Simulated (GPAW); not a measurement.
# 1T-IrS2 monolayer in an electric field

How does 1T-IrS2 monolayer screen a perpendicular field?

Program: GPAW 26.7.0. Level of theory: GPAW, PAW setups; layer in a repeated cell with vacuum, relaxation of atoms and in-plane cell, in the first sound run; inputs show where later runs differ. Results are calculated unless marked as measured.

## (1) Starting point

The cell holds 3 atoms: 2 S and 1 Ir. Its edges and angles: a = 3.352 Å, b = 3.352 Å, c = 20.628 Å, α = 90.0°, β = 90.0°, γ = 120.0°. Vacuum lies along c.

## (2) Relaxing the atoms

Forces are removed first; all later runs use this geometry.

run.py reads:

```python
import json
import numpy as np
from ase import Atoms
from ase.filters import FrechetCellFilter
from ase.optimize import BFGS
from gpaw import GPAW, PW

slab = Atoms(
    ['S', 'Ir', 'S'],
    positions=[
        [1.67585, 0.96755, 9.00000],
        [0.00000, 0.00000, 10.31388],
        [-0.00000, 1.93511, 11.62776]],
    cell=[[3.35171, 0.0, 0.0], [-1.67585, 2.90266, 0.0], [0.0, 0.0, 20.6278]],
    pbc=[True, True, True])

slab.calc = GPAW(mode=PW(600), xc='PBE', kpts={'size': (9, 9, 1), 'gamma': True},
                 occupations={'name': 'fermi-dirac', 'width': 0.05}, nbands='160%',
                 convergence={'density': 1e-05}, maxiter=200,
                 symmetry={'tolerance': 1e-3}, txt='slab.txt')
result = {}
# The in-plane cell is free; stress needs a cell that repeats along all three vectors
path = []
opt = BFGS(FrechetCellFilter(slab, mask=[1, 1, 0, 0, 0, 1]), maxstep=0.2)
opt.attach(lambda: path.append((slab.get_potential_energy(), slab.positions.tolist(), slab.get_forces().tolist())))
result['relaxed'] = bool(opt.run(fmax=0.02, steps=45))
result['path'] = path
result['cell'] = slab.cell.tolist()
print('in-plane lattice', slab.cell.cellpar().round(4)[[0, 1, 5]])
energy = slab.get_potential_energy()
fermi = slab.calc.get_fermi_level()
v = slab.calc.get_electrostatic_potential().mean((0, 1)) - fermi
n = slab.calc.get_pseudo_density().mean((0, 1))
L = slab.cell[2, 2]
z = np.arange(len(v)) * L / len(v)
low, high = slab.positions[:, 2].min(), slab.positions[:, 2].max()
below, above = np.interp([low - 6.8, high + 6.8], z, v)
slopes = [np.interp(x, z, np.gradient(v, z)) for x in (low - 6.8, high + 6.8)]
eps = np.array([[slab.calc.get_eigenvalues(k, s) for k in range(len(slab.calc.get_ibz_k_points()))]
                for s in range(slab.calc.get_number_of_spins())]) - fermi
top, bottom = eps[eps < 0].max(), eps[eps > 0].min()
dipole = slab.get_dipole_moment()[2]
print(f'energy {energy:.4f} eV, Fermi level {fermi:.4f} eV, dipole {dipole:.5f} e A')
print(f'potential 6.8 A off the faces, from the Fermi level: lower {below:.4f} eV, upper {above:.4f} eV')
print(f'slope of the potential there: lower {slopes[0]:.5f}, upper {slopes[1]:.5f} eV/A')
print(f'nearest levels on the mesh: {top:.4f} and {bottom:.4f} eV')
print('magnetic moment', round(slab.get_magnetic_moment(), 3))
result.update(energy=energy, fermi=fermi, dipole=dipole, below=below, above=above, slopes=slopes, edges=[top, bottom],
              z=z.tolist(), v=v.tolist(), n=n.tolist(), positions=slab.positions.tolist(),
              forces=slab.get_forces(apply_constraint=False).tolist(), moments=slab.get_magnetic_moments().tolist())
json.dump(result, open('result.json', 'w'))
```

The run is started by

```bash
$ OMP_NUM_THREADS=1 OPENBLAS_NUM_THREADS=1 python run.py
```

Output:

```text
Step          Energy          fmax
BFGS:    0      -18.006280        1.660768
BFGS:    1      -18.077047        1.235868
BFGS:    2      -18.176400        0.683331
BFGS:    3      -18.196983        0.748629
BFGS:    4      -18.245614        0.663147
BFGS:    5      -18.272840        0.385310
BFGS:    6      -18.285528        0.097526
BFGS:    7      -18.286014        0.008619
in-plane lattice [  3.5625   3.5625 120.    ]
energy -18.2733 eV, Fermi level -2.7354 eV, dipole -0.00035 e A
potential 6.8 A off the faces, from the Fermi level: lower 5.8658 eV, upper 5.8673 eV
slope of the potential there: lower -0.00033, upper -0.00031 eV/A
nearest levels on the mesh: -0.0317 and 0.1061 eV
magnetic moment 0.0
```

Wall time 5 min (1 thread of Arm Neoverse V1, shared host); peak memory 0.33 GiB.

This step gave:

```yaml
dipole_along_the_normal: -3.45e-4 e·Å
levels_nearest_the_fermi_level_on_the_mesh: -0.03170, 0.1061 eV from the Fermi level
```

Table of electrostatic potential energy of an electron (without an applied field's), less the Fermi level, planar mean by z:

```csv
z (Å),"electrostatic potential energy of an electron (without an applied field's), less the Fermi level, planar mean (eV)"
0,5.87
1,5.87
2,5.87
3,5.87
4,5.87
5,5.86
6,5.86
7,5.81
8,4.61
9,-13.0
10,-13.4
11,-9.16
12,-2.55
13,5.48
14,5.85
15,5.87
16,5.87
17,5.87
18,5.87
19,5.87
20,5.87
```

The pseudo valence density, planar mean by z:

```csv
z (Å),"pseudo valence density, planar mean (e/Å³)"
6.0,1.4e-4
6.5,6.4e-4
7.0,0.00299
7.5,0.0146
8.0,0.0698
8.5,0.245
9.0,0.357
9.5,0.553
10.0,1.01
10.5,1.25
11.0,0.600
11.5,0.373
12.0,0.299
12.5,0.101
13.0,0.0220
13.5,0.00451
14.0,9.5e-4
14.5,2.1e-4
15.0,4.7e-5
```

The relaxation lowered the energy of the cell by 0.293 eV (energies extrapolated to zero smearing; the optimiser's log prints free energies). The largest force left on a free atom is 0.0029 eV/Å.

## (3) Plane waves, PBE

The work function is the vacuum plateau of the electrostatic potential less the Fermi level; a dipole layer lets the two faces have plateaus of their own.

This step: GPAW, PAW setups; slab in vacuum (GPAW 26.7.0).

The cell differs from the one that the last finished run ended in (c 20.628 → 20.388 Å).

run.py: that of step 2 with these lines changed.

```diff
@@ -3,4 +3,2 @@
 from ase import Atoms
-from ase.filters import FrechetCellFilter
-from ase.optimize import BFGS
 from gpaw import GPAW, PW
@@ -10,21 +8,14 @@
     positions=[
-        [1.67585, 0.96755, 9.00000],
-        [0.00000, 0.00000, 10.31388],
-        [-0.00000, 1.93511, 11.62776]],
-    cell=[[3.35171, 0.0, 0.0], [-1.67585, 2.90266, 0.0], [0.0, 0.0, 20.6278]],
-    pbc=[True, True, True])
+        [1.78125, 1.02840, 9.00000],
+        [0.00000, 0.00000, 10.19387],
+        [-0.00000, 2.05681, 11.38774]],
+    cell=[[3.56251, -0.0, 0.0], [-1.78125, 3.08522, 0.0], [0.0, 0.0, 20.3877]],
+    pbc=[True, True, False])
 
-slab.calc = GPAW(mode=PW(600), xc='PBE', kpts={'size': (9, 9, 1), 'gamma': True},
+slab.calc = GPAW(mode=PW(400), xc='PBE', kpts={'size': (9, 9, 1), 'gamma': True},
                  occupations={'name': 'fermi-dirac', 'width': 0.05}, nbands='160%',
                  convergence={'density': 1e-05}, maxiter=200,
+                 poissonsolver={'dipolelayer': 'xy'},
                  symmetry={'tolerance': 1e-3}, txt='slab.txt')
 result = {}
-# The in-plane cell is free; stress needs a cell that repeats along all three vectors
-path = []
-opt = BFGS(FrechetCellFilter(slab, mask=[1, 1, 0, 0, 0, 1]), maxstep=0.2)
-opt.attach(lambda: path.append((slab.get_potential_energy(), slab.positions.tolist(), slab.get_forces().tolist())))
-result['relaxed'] = bool(opt.run(fmax=0.02, steps=45))
-result['path'] = path
-result['cell'] = slab.cell.tolist()
-print('in-plane lattice', slab.cell.cellpar().round(4)[[0, 1, 5]])
 energy = slab.get_potential_energy()
```

Output:

```text
energy -18.2071 eV, Fermi level -2.6999 eV, dipole 0.00045 e A
potential 6.8 A off the faces, from the Fermi level: lower 5.8716 eV, upper 5.8650 eV
slope of the potential there: lower -0.00004, upper 0.00004 eV/A
nearest levels on the mesh: -0.0317 and 0.1061 eV
magnetic moment 0.0
```

The job ended after 28 s (1 thread; peak memory 0.19 GiB).

Numbers from this step:

- dipole along the normal: 4.52e-4 e·Å
- levels nearest the Fermi level on the mesh: -0.03166, 0.1061 eV from the Fermi level
- upper work function: 5.865 eV
- lower work function: 5.872 eV

The electrostatic potential energy of an electron (without an applied field's), less the Fermi level, planar mean by z:

```csv
z (Å),"electrostatic potential energy of an electron (without an applied field's), less the Fermi level, planar mean (eV)"
0.0,5.87
0.5,5.87
1.0,5.87
1.5,5.87
2.0,5.87
2.5,5.87
3.0,5.87
3.5,5.87
4.0,5.87
4.5,5.87
5.0,5.87
5.5,5.87
6.0,5.87
6.5,5.85
7.0,5.79
7.5,5.49
8.0,4.03
8.5,-2.34
9.0,-14.6
9.5,-9.29
10.0,-15.4
10.5,-13.6
11.0,-10.0
11.5,-13.1
12.0,-0.0846
12.5,4.57
13.0,5.59
13.5,5.81
14.0,5.85
14.5,5.86
15.0,5.86
15.5,5.86
16.0,5.86
16.5,5.86
17.0,5.86
17.5,5.86
18.0,5.86
18.5,5.86
19.0,5.86
19.5,5.86
20.0,5.87
```

Table of pseudo valence density, planar mean by z:

```csv
z (Å),"pseudo valence density, planar mean (e/Å³)"
5,1.1e-5
6,2.1e-4
7,0.00427
8,0.0999
9,0.382
10,1.22
11,0.557
12,0.248
13,0.0150
14,6.5e-4
15,3.4e-5
```

The potential is flat to 3.6e-5 eV/Å where it is read, so the vacuum is wide enough.

## (4) Field on

A uniform field along the normal polarises the slab; the atoms stay fixed, so this is the electronic response alone.

run.py: that of step 3 with these lines changed.

```diff
@@ -4,2 +4,3 @@
 from gpaw import GPAW, PW
+from gpaw.external import ConstantElectricField
 
@@ -18,2 +19,3 @@
                  poissonsolver={'dipolelayer': 'xy'},
+                 external=ConstantElectricField(-0.2, [0, 0, 1]),
                  symmetry={'tolerance': 1e-3}, txt='slab.txt')
```

Output:

```text
energy -18.2125 eV, Fermi level -2.7016 eV, dipole -0.05437 e A
potential 6.8 A off the faces, from the Fermi level: lower 5.4231 eV, upper 6.3183 eV
slope of the potential there: lower -0.00002, upper 0.00003 eV/A
nearest levels on the mesh: -0.0316 and 0.1062 eV
magnetic moment 0.0
```

It took 1.7 min on 1 thread; peak memory 0.27 GiB.

This step gave:

```
dipole along the normal                                         : -0.05437 e·Å
levels nearest the Fermi level on the mesh                      : -0.03160, 0.1062 eV from the Fermi level
potential below the slab, the applied field's own ramp left out : 5.423 eV from the Fermi level
potential above the slab, the applied field's own ramp left out : 6.318 eV from the Fermi level
```

Electrostatic potential energy of an electron (without an applied field's), less the Fermi level, planar mean against z:

z (Å), electrostatic potential energy of an electron (without an applied field's), less the Fermi level, planar mean (eV) and a bar from the least value:
```
        0        5.9 #############################
        1        5.4 #############################
        2        5.4 #############################
        3        5.4 #############################
        4        5.4 #############################
        5        5.4 #############################
        6        5.4 #############################
        7        5.3 #############################
        8        3.6 ##########################
        9      -14.9 #
       10      -15.5 
       11       -9.9 ########
       12        0.3 ######################
       13        6.0 ##############################
       14        6.3 ##############################
       15        6.3 ##############################
       16        6.3 ##############################
       17        6.3 ##############################
       18        6.3 ##############################
       19        6.3 ##############################
       20        6.3 ##############################
```

Force by atom:

```csv
atom,x (eV/Å),y (eV/Å),z (eV/Å),size
S1,0.0000,0.0000,0.0312,0.0312
Ir2,-0.0001,-0.0001,-0.0781,0.0781
S3,0.0000,0.0001,0.0468,0.0468
```

The dipole is now -0.0544 e Å, against 4.5e-4 in the run without a field.

## (5) Field on

run.py: that of step 4 with these lines changed.

```diff
@@ -19,3 +19,3 @@
                  poissonsolver={'dipolelayer': 'xy'},
-                 external=ConstantElectricField(-0.2, [0, 0, 1]),
+                 external=ConstantElectricField(-0.1, [0, 0, 1]),
                  symmetry={'tolerance': 1e-3}, txt='slab.txt')
```

Output:

```text
energy -18.2084 eV, Fermi level -2.7003 eV, dipole -0.02718 e A
potential 6.8 A off the faces, from the Fermi level: lower 5.6451 eV, upper 6.0926 eV
slope of the potential there: lower -0.00003, upper 0.00003 eV/A
nearest levels on the mesh: -0.0316 and 0.1061 eV
magnetic moment 0.0
```

The job ended after 1.8 min (1 thread; peak memory 0.27 GiB).

This step gave:

```yaml
dipole_along_the_normal: -0.02718 e·Å
levels_nearest_the_fermi_level_on_the_mesh: -0.03162, 0.1061 eV from the Fermi level
potential_below_the_slab_the_applied_field_s_own_ramp_left_out: 5.645 eV from the Fermi level
potential_above_the_slab_the_applied_field_s_own_ramp_left_out: 6.093 eV from the Fermi level
```

Table of electrostatic potential energy of an electron (without an applied field's), less the Fermi level, planar mean by z:

```csv
z (Å),"electrostatic potential energy of an electron (without an applied field's), less the Fermi level, planar mean (eV)"
0.0,5.87
0.5,5.65
1.0,5.65
1.5,5.65
2.0,5.65
2.5,5.65
3.0,5.65
3.5,5.65
4.0,5.65
4.5,5.64
5.0,5.64
5.5,5.64
6.0,5.64
6.5,5.63
7.0,5.57
7.5,5.27
8.0,3.83
8.5,-2.50
9.0,-14.7
9.5,-9.36
10.0,-15.5
10.5,-13.5
11.0,-9.96
11.5,-13.0
12.0,0.0872
12.5,4.77
13.0,5.81
13.5,6.03
14.0,6.08
14.5,6.09
15.0,6.09
15.5,6.09
16.0,6.09
16.5,6.09
17.0,6.09
17.5,6.09
18.0,6.09
18.5,6.09
19.0,6.09
19.5,6.09
20.0,6.08
```

The dipole is now -0.0272 e Å, against 4.5e-4 in the run without a field.

## (6) Field on

run.py: that of step 5 with these lines changed.

```diff
@@ -19,3 +19,3 @@
                  poissonsolver={'dipolelayer': 'xy'},
-                 external=ConstantElectricField(-0.1, [0, 0, 1]),
+                 external=ConstantElectricField(-0.05, [0, 0, 1]),
                  symmetry={'tolerance': 1e-3}, txt='slab.txt')
```

Output:

```text
energy -18.2074 eV, Fermi level -2.7000 eV, dipole -0.01359 e A
potential 6.8 A off the faces, from the Fermi level: lower 5.7565 eV, upper 5.9803 eV
slope of the potential there: lower -0.00003, upper 0.00003 eV/A
nearest levels on the mesh: -0.0316 and 0.1061 eV
magnetic moment 0.0
```

Elapsed: 1.8 min, on 1 thread; peak memory 0.27 GiB.

Electrostatic potential energy of an electron (without an applied field's), less the Fermi level, planar mean against z:

z (Å), electrostatic potential energy of an electron (without an applied field's), less the Fermi level, planar mean (eV) and a bar from the least value:
```
      0.0        5.9 ##############################
      0.5        5.8 ##############################
      1.0        5.8 ##############################
      1.5        5.8 ##############################
      2.0        5.8 ##############################
      2.5        5.8 ##############################
      3.0        5.8 ##############################
      3.5        5.8 ##############################
      4.0        5.8 ##############################
      4.5        5.8 ##############################
      5.0        5.8 ##############################
      5.5        5.8 ##############################
      6.0        5.8 ##############################
      6.5        5.7 ##############################
      7.0        5.7 ##############################
      7.5        5.4 #############################
      8.0        3.9 ###########################
      8.5       -2.4 ##################
      9.0      -14.7 #
      9.5       -9.3 #########
     10.0      -15.5 
     10.5      -13.6 ###
     11.0      -10.0 ########
     11.5      -13.1 ###
     12.0        0.0 ######################
     12.5        4.7 ############################
     13.0        5.7 ##############################
     13.5        5.9 ##############################
     14.0        6.0 ##############################
     14.5        6.0 ##############################
     15.0        6.0 ##############################
     15.5        6.0 ##############################
     16.0        6.0 ##############################
     16.5        6.0 ##############################
     17.0        6.0 ##############################
     17.5        6.0 ##############################
     18.0        6.0 ##############################
     18.5        6.0 ##############################
     19.0        6.0 ##############################
     19.5        6.0 ##############################
     20.0        6.0 ##############################
```

## (7) Field on

run.py: that of step 6 with these lines changed.

```diff
@@ -19,3 +19,3 @@
                  poissonsolver={'dipolelayer': 'xy'},
-                 external=ConstantElectricField(-0.05, [0, 0, 1]),
+                 external=ConstantElectricField(0.05, [0, 0, 1]),
                  symmetry={'tolerance': 1e-3}, txt='slab.txt')
```

Output:

```text
energy -18.2074 eV, Fermi level -2.6999 eV, dipole 0.01359 e A
potential 6.8 A off the faces, from the Fermi level: lower 5.9803 eV, upper 5.7565 eV
slope of the potential there: lower -0.00003, upper 0.00003 eV/A
nearest levels on the mesh: -0.0316 and 0.1061 eV
magnetic moment 0.0
```

The job ended after 1.8 min (1 thread; peak memory 0.27 GiB).

## (8) Field on

run.py: that of step 7 with these lines changed.

```diff
@@ -19,3 +19,3 @@
                  poissonsolver={'dipolelayer': 'xy'},
-                 external=ConstantElectricField(0.05, [0, 0, 1]),
+                 external=ConstantElectricField(0.1, [0, 0, 1]),
                  symmetry={'tolerance': 1e-3}, txt='slab.txt')
```

Output:

```text
energy -18.2084 eV, Fermi level -2.7003 eV, dipole 0.02718 e A
potential 6.8 A off the faces, from the Fermi level: lower 6.0926 eV, upper 5.6451 eV
slope of the potential there: lower -0.00003, upper 0.00003 eV/A
nearest levels on the mesh: -0.0316 and 0.1061 eV
magnetic moment 0.0
```

Elapsed: 1.8 min, on 1 thread; peak memory 0.27 GiB.

(Part 1 of 2 ends here.)

[Logs are printed without paths, hosts, clocks, repeated set-up lines and the standing remarks that a program may print on its own settings, such as how far it seeks lower states.]

[Hosts, paths, dates, database ids (printed as entryN), source tags and the programs' standing remarks are cut or masked in the printed files.]
